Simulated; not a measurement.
# WO2 monolayer (1T): modes against uniaxial strain along the armchair direction, normal to a, with the width clamped

Wanted: the shifts of the zone-centre modes of WO2 monolayer (1T) with strain.

Main program and level: unnamed code; DFT LDA, scalar-relativistic, plane waves, PAW; PAW set soft_1.

## 1. The structure

The cell holds 3 atoms: 1 W and 2 O. Its edges and angles: a = 2.820 Å, b = 2.820 Å, c = 28.308 Å, α = 90.0°, β = 90.0°, γ = 120.0°. Vacuum lies along c. The height across the vacuum is the one that the program set for its solve, not the one typed.

## 2. A rough relaxation first

The start is far from rest, so a relaxation with loose tolerances brings it close first. The program lengthens the typed cell of 20.0 Å along the normal to 28.3 Å, as its cut-off of the electrostatics needs, and moves no atom.

The input, input.yaml:

```yaml
crystal:
  lattice:
    - [2.82, 0.0, 0.0]
    - [-1.41, 2.44219, 0.0]
    - [0.0, 0.0, 20.0]
  atoms:
    - { symbol: W, position: [0.0, 0.0, 0.5] }
    - { symbol: O, position: [0.333333, 0.666667, 0.55635] }
    - { symbol: O, position: [0.666667, 0.333333, 0.44365] }
  periodic: [true, true, false]
kpoints:
  mp_grid: { grid: [9, 9, 1] }
hamiltonian:
  xc: lda
  pseudopotentials: { kind: paw, paw: { folder: soft_1 }, xc_functional: pbe }
scf:
  occupations: { method: gaussian, width: 0.1 }
output:
  forces: true
  stress: true
  eigenvalues: true
relax:
  adjacent_minimum: "off"
  f_tol: 0.05
  max_steps: 80
  cell: { stress_2d_tol: 0.02 }
```

On the command line:

```
> dft run input.yaml --threads 4 --pin off --max-ram 16384MiB --backend cpu --events-out ev --progress --plain --runs-dir out
```

Numbers of over 12 decimals in the logs are rounded to 6 here.

The log of the run:

```text
[...]
F+E_penalty+E_count = -11240.95249727 eV   max|allowed force component| = 3.491e-4 eV/Å   (the final SCF, on the basis selected at the relaxed cell)
  cell:  # Å, volume = 200.7507 Å³
    - [2.861598, 0.0, 0]
    - [-1.430799, 2.478216, 0]
    - [0, 0, 28.308]
  atoms:
    - { symbol: W, position: [0, 0, 0.353257] }
    - { symbol: O, position: [0.333333, 0.666667, 0.394810] }
    - { symbol: O, position: [0.666667, 0.333333, 0.311705] }
[key lines of the parts left out:]
SCF converged after 6 iterations
Free energy (F): -11240.952497 eV
Fermi energy:    -6.208908 eV
P = ½ c Tr σ = 0.0127 N/m
```

Wall time 2.3 s (4 threads of AMD EPYC 9R45, shared host); peak memory 0.5 GiB; 7.8 s of CPU time.

Relaxation path:

| step | energy less that of the first step (eV) | largest force component (eV/Å) | volume (Å³) |
| --- | --- | --- | --- |
| 1 | 0.0000 | 1.8308 | 194.96 |
| 2 | -0.1460 | 0.1540 | 201.06 |
| 3 | -0.1475 | 0.0147 | 200.54 |
| 4 | -0.1475 | 0.0002 | 200.52 |
| 5* | -0.1517 | 0.0012 | 200.52 |
| 6 | -0.1515 | 0.0003 | 200.75 |
| 7* | -0.1517 | 0.0003 | 200.75 |

Relaxation steps marked * repeat the geometry before them on a plane-wave basis chosen anew for their cell, so energy and pressure can jump there.

The run keeps the 12 symmetry operations that it works with, so distortions that break them were not tested.

| cell as run | before | after | change |
| --- | --- | --- | --- |
| a (Å) | 2.820 | 2.862 | +1.5 % |
| b (Å) | 2.820 | 2.862 | +1.5 % |

The atoms that moved most (Å, along periodic axes as changes of fractional coordinates times the final cell, across vacuum about the mean position):

| atom | dx | dy | dz | length |
| --- | --- | --- | --- | --- |
| O2 | 0.000 | 0.000 | 0.049 | 0.049 |
| O3 | 0.000 | 0.000 | -0.049 | 0.049 |

Final coordinates:

```
W O
1.0
     2.86160    0.00000    0.00000
    -1.43080    2.47822    0.00000
     0.00000    0.00000   28.30800
W O
1 2
Cartesian
  0.0000 0.0000 10.0000
  0.0000 1.6521 11.1763
  1.4308 0.8261 8.8237
```

Numbers from this step:

| Quantity | Value |
| --- | --- |
| gap on the k-mesh | 0 eV |
| area per atom | 2.364 Å² |

The relaxation ends with a largest force component of 3.5e-4 eV/Å.

## 3. Relaxation

Harmonic phonons are second derivatives at a point where the forces vanish, and they are wanted at zero stress, so atoms and cell are relaxed first.

The input, input.yaml:

```yaml
crystal:
  lattice:
    - [2.8615977643, 0.0, 0.0]
    - [-1.4307988822, 2.4782163593, 0.0]
    - [0.0, 0.0, 28.308]
  atoms:
    - { symbol: W, position: [0.0, 0.0, 0.3532570298] }
    - { symbol: O, position: [0.3333333333, 0.6666666667, 0.3948095188] }
    - { symbol: O, position: [0.6666666667, 0.3333333333, 0.3117045408] }
  periodic: [true, true, false]
kpoints:
  mp_grid: { grid: [18, 18, 1] }
hamiltonian:
  xc: lda
  pseudopotentials: { kind: paw, paw: { folder: soft_1 }, xc_functional: pbe }
scf:
  occupations: { method: gaussian, width: 0.1 }
output:
  forces: true
  stress: true
  eigenvalues: true
  write_density: true
  write_potential: true
  elf: true
  volumetric_format: npy
relax:
  adjacent_minimum: "off"
  f_tol: 0.005
  max_steps: 80
  cell: { stress_2d_tol: 0.02 }
```

The log of the run:

```text
[...]
Crystal: 3 atoms, lattice volume = 200.751 Å³
Basis set: ecut = 420 eV, 3935 PW (Γ)
Bands: 17, of which v1, the nominal top of the filled ones, is band 13 counted from 1 (12 counted from 0)
Symmetry: 12 space group operations
[...]
k-points: 37 of 324
[...]
SCF iter   1: F=—  HF=-11243.329132 eV  |F-HF|=—  |Δ(HF+E_count)|=         —  Δρ=6.76e-2  dr2=9.90e0  ethr=3.10e-3  ⟨swp⟩=12.2  Hψ=5545  notcnv=0
[...]
SCF iter   9: F=-11240.973529 eV  HF=-11240.973529 eV  |F-HF|=2.18e-11  |Δ(HF+E_count)|=   8.65e-9  Δρ=2.04e-7  dr2=1.15e-10  ethr=1.84e-11  ⟨swp⟩=11.2  Hψ=5368  notcnv=0
SCF 1 converged in 9 iterations: F = -11240.973529 eV  dr2 = 1.15e-10
[...]
relax step   1: F+E_penalty+E_count = -11240.97352884 eV  Δ(F+E_penalty+E_count) = +0.000e0 eV  max|allowed force component| = 6.378e-2 eV/Å  Δτ_max = 0.0000 Å  P = -0.275 N/m  Ω = 200.751 Å³  fix = [c, alpha, beta]  reactions: c -0.000 N/m  (9 SCF iters, dr2 threshold 1.00e-7 eV, accepted)
Crystal: 3 atoms, lattice volume = 199.753 Å³
Basis set: ecut = 420 eV, 3923 PW (Γ)
[...]
SCF iter   5: F=-11240.974876 eV  HF=-11240.974876 eV  |F-HF|=2.44e-8  |Δ(HF+E_count)|=   4.91e-7  Δρ=1.54e-6  dr2=4.08e-9  ethr=3.57e-10  ⟨swp⟩=12.8  Hψ=6318  notcnv=0
SCF 2 converged in 5 iterations: F = -11240.974876 eV  dr2 = 4.08e-9
relax step   2: F+E_penalty+E_count = -11240.97487594 eV  Δ(F+E_penalty+E_count) = -1.347e-3 eV  max|allowed force component| = 2.349e-4 eV/Å  Δτ_max = 0.0068 Å  P = +0.032 N/m  Ω = 199.753 Å³  energy of the carried Pulay correction = +6.441e-4 eV  fix = [c, alpha, beta]  reactions: c +0.000 N/m  (5 SCF iters, dr2 threshold 2.54e-7 eV, accepted)
Crystal: 3 atoms, lattice volume = 199.814 Å³
[...]
SCF iter   4: F=-11240.974838 eV  HF=-11240.974838 eV  |F-HF|=1.09e-10  |Δ(HF+E_count)|=   2.21e-9  Δρ=2.69e-7  dr2=1.05e-10  ethr=6.59e-12  ⟨swp⟩=12.3  Hψ=4934  notcnv=0
SCF 3 converged in 4 iterations: F = -11240.974838 eV  dr2 = 1.05e-10
relax step   3: F+E_penalty+E_count = -11240.97483849 eV  Δ(F+E_penalty+E_count) = +3.744e-5 eV  max|allowed force component| = 1.342e-4 eV/Å  Δτ_max = 0.0003 Å  P = -0.001 N/m  Ω = 199.814 Å³  energy of the carried Pulay correction = +6.044e-4 eV  fix = [c, alpha, beta]  reactions: c -0.000 N/m  (4 SCF iters, dr2 threshold 1.71e-9 eV, accepted)
[...]
SCF iter   5: F=-11240.974234 eV  HF=-11240.974234 eV  |F-HF|=2.73e-11  |Δ(HF+E_count)|=  2.07e-10  Δρ=2.88e-8  dr2=1.53e-12  ethr=1.00e-12  ⟨swp⟩=16.7  Hψ=5563  notcnv=0
SCF 4 converged in 5 iterations: F = -11240.974234 eV  dr2 = 1.53e-12
relax step   4: F+E_penalty+E_count = -11240.97423438 eV  Δ(F+E_penalty+E_count) = +6.041e-4 eV  max|allowed force component| = 2.917e-4 eV/Å  Δτ_max = 0.0000 Å  P = -0.017 N/m  Ω = 199.814 Å³  fix = [c, alpha, beta]  reactions: c -0.000 N/m  stress off target by 1.72e-2 N/m on what of the cell is left free  SCF on the basis re-selected at this cell (its energy is not comparable with the rows above)  (5 SCF iters)
basis re-selected at this cell: Δ(F+E_penalty+E_count) = +6.041e-4 eV, ΔP = -0.016 N/m vs the last step (what re-selecting the basis moved, of the pressure what is left beyond the Pulay correction that the steps carried, after the strain that the cell walked since its last selection, with what the two solves' SCF thresholds leave and, on support functions, any second-order correction that the steps lacked; it is no m [...]
WARN: The output density's exchange-correlation potential varies sharply where the density is thin. Do not read a vacuum level from v_tot or v_xc, or from such a field of the output density. On a cell that repeats whose density bears no net charge and no dipole along the vacuum's axis use v_es (v_loc + v_h of the components); under efield.dipole_correction with no amplitude use v_es + v_field, which holds any externa [...]
SCF converged after 5 iterations
Free energy (F): -11240.974234 eV
[...]
Internal energy: -11240.967274 eV  (E = F + TS)
E sigma→0 (E₀):  -11240.970754 eV
Entropy (-TS):   -0.006960 eV (-2.320 meV/atom)
Fermi energy:    -6.248177 eV
[...]
--- Forces (eV/Å), atoms counted from 1 ---
  atom   1  W     -0.00000000     0.00000000     0.00000000
  atom   2  O     -0.00000000     0.00000000    -0.00029171
  atom   3  O      0.00000000     0.00000000     0.00029171
  max |Σ_I F_I| component: 3.70e-17 eV/Å
--- 2D stress c σ (N/m, compression-positive) ---
       -0.017236      -0.000000       0.000000
       -0.000000      -0.017236       0.000000
        0.000000       0.000000      -0.000000
  P = ½ c Tr σ = -0.0172 N/m
--- Band table (eV; the first three rows and the last of 37) ---
  k-point 0: bands = [... 9 lower, -10.6724, -9.7542, -9.7542, -6.7145, -6.7145, -5.5326, -2.5083, -1.5860]
  k-point 1: bands = [... 9 lower, -10.5651, -9.9976, -9.8512, -6.7216, -6.5943, -5.5194, -2.3409, -1.7319]
  k-point 2: bands = [... 9 lower, -10.6293, -10.3080, -10.0854, -6.7882, -6.2845, -5.4581, -2.1449, -1.7231]
  k-point 36: bands = [... 9 lower, -11.6921, -11.6921, -10.8650, -5.3201, -5.2256, -5.2256, -0.4939, -0.4939]
--- Relaxed structure (3 steps of the walk, 3 accepted, 1 SCFs on fresh bases) ---
[...]
cell:  # Å, volume = 199.8144 Å³
    - [2.854917, 2.8800005929430156e-11, 0]
    - [-1.427459, 2.472431, 0]
    - [0, 0, 28.308]
  atoms:
    - { symbol: W, position: [0, 0, 0.3532570298] }
    - { symbol: O, position: [0.333333, 0.666667, 0.395042] }
    - { symbol: O, position: [0.666667, 0.333333, 0.311472] }
```

It took 3.5 s on 4 threads; peak memory 0.6 GiB.

Step by step:

| step | energy less that of the first step (eV) | largest force component (eV/Å) | volume (Å³) |
| --- | --- | --- | --- |
| 1 | 0.0000 | 0.0638 | 200.75 |
| 2 | -0.0013 | 0.0002 | 199.75 |
| 3 | -0.0013 | 0.0001 | 199.81 |
| 4* | -0.0007 | 0.0003 | 199.81 |

Relaxation steps marked * repeat the geometry before them on a plane-wave basis chosen anew for their cell, so energy and pressure can jump there.

Forces are held to the 12 operations that the run works with; a distortion that breaks them can't arise in this run.

| cell as run | before | after | change |
| --- | --- | --- | --- |
| a (Å) | 2.862 | 2.855 | -0.2 % |
| b (Å) | 2.862 | 2.855 | -0.2 % |

Final coordinates:

```xyz
3
Lattice="2.8549 0.0000 0.0000 -1.4275 2.4724 0.0000 0.0000 0.0000 28.3080" Properties=species:S:1:pos:R:3
W     0.0000    0.0000   10.0000
O     0.0000    1.6483   11.1828
O     1.4275    0.8241    8.8172
```

Numbers from this step:

```yaml
area_per_atom: 2.353 Å²
```

Electrostatic potential energy in the ac plane at fractional y = 0.000, with atoms of W within 0.2 Å of it. With pseudopotentials it is smooth inside the atoms' cores, unlike the true potential.

Ten even steps from '_' (-35 eV) to '@' (0 eV), each cell a mean:
```
@@@@@@@@@@@@@@@@@@@@@@@@@@@@@@
@@@@@@@@@@@@@@@@@@@@@@@@@@@@@@
@@@@@@@@@@@@@@@@@@@@@@@@@@@@@@
@@@@@@@@@@@@@@@@@@@@@@@@@@@@@@
@@@@@@@@@@@@@@@@@@@@@@@@@@@@@@
@@@@@@@@@@@@@@@@@@@@@@@@@@@@@@
@@@@@@@@@@@@@@@@@@@@@@@@@@@@@@
@@@@@@@@@@@@@@@@@@@@@@@@@@@@@@
@@@@@@@@@@@@@@@@@@@@@@@@@@@@@@
@@@@@@@@@@@@@@@@@@@@@@@@@@@@@@
@@@@@@@@@@@@@@@@@@@@@@@@@@@@@@
@@@@@@@@@@@@@@@@@@@@@@@@@@@@@@
@@@@@@@@@@@@@@@@@@@@@@@@@@@@@@
@@@@@@@@@@@@@@@@@@@@@@@@@@@@@@
====++++**##%%%%%%%%##**++++==
__________--********--________
++++**####%%%%%%%%%%%%####**++
@@@@@@@@@@@@@@@@@@@@@@@@@@@@@@
@@@@@@@@@@@@@@@@@@@@@@@@@@@@@@
@@@@@@@@@@@@@@@@@@@@@@@@@@@@@@
@@@@@@@@@@@@@@@@@@@@@@@@@@@@@@
@@@@@@@@@@@@@@@@@@@@@@@@@@@@@@
@@@@@@@@@@@@@@@@@@@@@@@@@@@@@@
@@@@@@@@@@@@@@@@@@@@@@@@@@@@@@
```
Columns run along a (2.9 Å; values clipped at the 3rd and 97th percentile), rows up along c (28.3 Å). Atoms in or near the plane, at fractional coordinates: W at (0.00, 0.35).

ELF in the ac plane at fractional y = 0.000, with atoms of W within 0.2 Å of it. It is the smooth field of the valence electrons, not physical close to the nuclei.

Values, 24 rows by 15 columns, each cell a mean:
```
0.00 0.00 0.00 0.00 0.00 0.00 0.00 0.00 0.00 0.00 0.00 0.00 0.00 0.00 0.00
0.00 0.00 0.00 0.00 0.00 0.00 0.00 0.00 0.00 0.00 0.00 0.00 0.00 0.00 0.00
0.00 0.00 0.00 0.00 0.00 0.00 0.00 0.00 0.00 0.00 0.00 0.00 0.00 0.00 0.00
0.00 0.00 0.00 0.00 0.00 0.00 0.00 0.00 0.00 0.00 0.00 0.00 0.00 0.00 0.00
0.00 0.00 0.00 0.00 0.00 0.00 0.00 0.00 0.00 0.00 0.00 0.00 0.00 0.00 0.00
0.00 0.00 0.00 0.00 0.00 0.00 0.00 0.00 0.00 0.00 0.00 0.00 0.00 0.00 0.00
0.00 0.00 0.00 0.00 0.00 0.00 0.00 0.00 0.00 0.00 0.00 0.00 0.00 0.00 0.00
0.00 0.00 0.00 0.00 0.00 0.00 0.00 0.00 0.00 0.00 0.00 0.00 0.00 0.00 0.00
0.00 0.00 0.00 0.00 0.00 0.00 0.00 0.00 0.00 0.00 0.00 0.00 0.00 0.00 0.00
0.00 0.00 0.00 0.00 0.00 0.00 0.00 0.00 0.00 0.00 0.00 0.00 0.00 0.00 0.00
0.00 0.00 0.00 0.00 0.00 0.00 0.00 0.00 0.00 0.00 0.00 0.00 0.00 0.00 0.00
0.00 0.00 0.00 0.00 0.00 0.00 0.00 0.00 0.00 0.00 0.00 0.00 0.00 0.00 0.00
0.00 0.00 0.00 0.00 0.00 0.00 0.00 0.01 0.01 0.00 0.00 0.00 0.00 0.00 0.00
0.02 0.02 0.02 0.04 0.09 0.16 0.23 0.27 0.27 0.23 0.16 0.09 0.04 0.02 0.02
0.30 0.29 0.25 0.23 0.28 0.40 0.53 0.59 0.59 0.53 0.40 0.28 0.23 0.25 0.29
0.38 0.48 0.64 0.64 0.43 0.22 0.21 0.28 0.28 0.21 0.22 0.43 0.64 0.64 0.48
0.22 0.21 0.18 0.19 0.28 0.43 0.55 0.61 0.61 0.55 0.43 0.28 0.19 0.18 0.21
0.01 0.01 0.02 0.03 0.06 0.12 0.17 0.20 0.20 0.17 0.12 0.06 0.03 0.02 0.01
0.00 0.00 0.00 0.00 0.00 0.00 0.00 0.00 0.00 0.00 0.00 0.00 0.00 0.00 0.00
0.00 0.00 0.00 0.00 0.00 0.00 0.00 0.00 0.00 0.00 0.00 0.00 0.00 0.00 0.00
0.00 0.00 0.00 0.00 0.00 0.00 0.00 0.00 0.00 0.00 0.00 0.00 0.00 0.00 0.00
0.00 0.00 0.00 0.00 0.00 0.00 0.00 0.00 0.00 0.00 0.00 0.00 0.00 0.00 0.00
0.00 0.00 0.00 0.00 0.00 0.00 0.00 0.00 0.00 0.00 0.00 0.00 0.00 0.00 0.00
0.00 0.00 0.00 0.00 0.00 0.00 0.00 0.00 0.00 0.00 0.00 0.00 0.00 0.00 0.00
```
Columns run along a (2.9 Å), rows up along c (28.3 Å). Atoms in or near the plane, at fractional coordinates: W at (0.00, 0.35).

Valence density in the ac plane at fractional y = 0.000, with atoms of W within 0.2 Å of it. It is the smooth field of the valence electrons, not physical close to the nuclei.

Values in e/Å³, 24 rows by 15 columns, each cell a mean:
```
0.0 0.0 0.0 0.0 0.0 0.0 0.0 0.0 0.0 0.0 0.0 0.0 0.0 0.0 0.0
0.0 0.0 0.0 0.0 0.0 0.0 0.0 0.0 0.0 0.0 0.0 0.0 0.0 0.0 0.0
0.0 0.0 0.0 0.0 0.0 0.0 0.0 0.0 0.0 0.0 0.0 0.0 0.0 0.0 0.0
0.0 0.0 0.0 0.0 0.0 0.0 0.0 0.0 0.0 0.0 0.0 0.0 0.0 0.0 0.0
0.0 0.0 0.0 0.0 0.0 0.0 0.0 0.0 0.0 0.0 0.0 0.0 0.0 0.0 0.0
0.0 0.0 0.0 0.0 0.0 0.0 0.0 0.0 0.0 0.0 0.0 0.0 0.0 0.0 0.0
0.0 0.0 0.0 0.0 0.0 0.0 0.0 0.0 0.0 0.0 0.0 0.0 0.0 0.0 0.0
0.0 0.0 0.0 0.0 0.0 0.0 0.0 0.0 0.0 0.0 0.0 0.0 0.0 0.0 0.0
0.0 0.0 0.0 0.0 0.0 0.0 0.0 0.0 0.0 0.0 0.0 0.0 0.0 0.0 0.0
0.0 0.0 0.0 0.0 0.0 0.0 0.0 0.0 0.0 0.0 0.0 0.0 0.0 0.0 0.0
0.0 0.0 0.0 0.0 0.0 0.0 0.0 0.0 0.0 0.0 0.0 0.0 0.0 0.0 0.0
0.0 0.0 0.0 0.0 0.0 0.0 0.0 0.0 0.0 0.0 0.0 0.0 0.0 0.0 0.0
0.0 0.0 0.0 0.0 0.0 0.0 0.0 0.0 0.0 0.0 0.0 0.0 0.0 0.0 0.0
0.0 0.0 0.0 0.0 0.0 0.1 0.1 0.1 0.1 0.1 0.1 0.0 0.0 0.0 0.0
1.0 1.0 0.7 0.5 0.4 0.4 0.5 0.5 0.5 0.5 0.4 0.4 0.5 0.7 1.0
5.2 5.2 4.6 3.0 1.4 0.7 0.4 0.4 0.4 0.4 0.7 1.4 3.0 4.6 5.2
0.6 0.5 0.4 0.3 0.3 0.4 0.4 0.5 0.5 0.4 0.4 0.3 0.3 0.4 0.5
0.0 0.0 0.0 0.0 0.0 0.0 0.0 0.0 0.0 0.0 0.0 0.0 0.0 0.0 0.0
0.0 0.0 0.0 0.0 0.0 0.0 0.0 0.0 0.0 0.0 0.0 0.0 0.0 0.0 0.0
0.0 0.0 0.0 0.0 0.0 0.0 0.0 0.0 0.0 0.0 0.0 0.0 0.0 0.0 0.0
0.0 0.0 0.0 0.0 0.0 0.0 0.0 0.0 0.0 0.0 0.0 0.0 0.0 0.0 0.0
0.0 0.0 0.0 0.0 0.0 0.0 0.0 0.0 0.0 0.0 0.0 0.0 0.0 0.0 0.0
0.0 0.0 0.0 0.0 0.0 0.0 0.0 0.0 0.0 0.0 0.0 0.0 0.0 0.0 0.0
0.0 0.0 0.0 0.0 0.0 0.0 0.0 0.0 0.0 0.0 0.0 0.0 0.0 0.0 0.0
```
Columns run along a (2.9 Å), rows up along c (28.3 Å). Atoms in or near the plane, at fractional coordinates: W at (0.00, 0.35).

[end of part 1 of 3]

[Logs are printed without paths, hosts, clocks, repeated set-up lines and the standing remarks that a program may print on its own settings, such as how far it seeks lower states.]

[Hosts, paths, dates, database ids (printed as entryN), source tags and the programs' standing remarks are cut or masked in the printed files.]
